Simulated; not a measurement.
# Calculated records

```
ZnBi2Ru2, from a guessed structure to a relaxed one
1.0
     2.23125   -6.68739    0.00000
     2.23125    6.68739    0.00000
     0.00000    0.00000    3.48580
Bi Ru Zn
2 2 1
Direct
  0.64048 0.35952 0.50000
  0.35952 0.64048 0.50000
  0.81069 0.18931 0.00000
  0.18931 0.81069 0.00000
  0.00000 0.00000 0.00000
# method: DFT, PBE, plane-wave PAW, files of the set soft_1, scalar-relativistic, no spin, cell and ions relaxed at zero pressure; PAW set soft_1 (and 1 further level or step)
# program: unnamed code
# settings of one run: cutoff 420 eV, 7×7×7 k-mesh, Fermi-Dirac occupations, smearing width 0.05 eV, PAW set soft 1
# cost: 2 runs, 88 s in all on 4 threads of Intel Xeon Platinum 8488C (Sapphire Rapids), shared host (the runs of this entry)
# notes: Bands cross the Fermi level, so it is a metal or semimetal at this level. Spin-orbit coupling is left out, which can matter for elements this heavy. The runs have no spin, and magnetism wasn’t tested.
# space group, relaxed: Cmmm
# conventional cell: a = 4.462, b = 13.375, c = 3.486 Å; α = 90.0°, β = 90.0°, γ = 90.0°
# volume per atom: 20.80 Å³ (guess 19.71)
```

[Logs are printed without paths, hosts, clocks, repeated set-up lines and the standing remarks that a program may print on its own settings, such as how far it seeks lower states.]

[Hosts, paths, dates, database ids (printed as entryN), source tags and the programs' standing remarks are cut or masked in the printed files.]
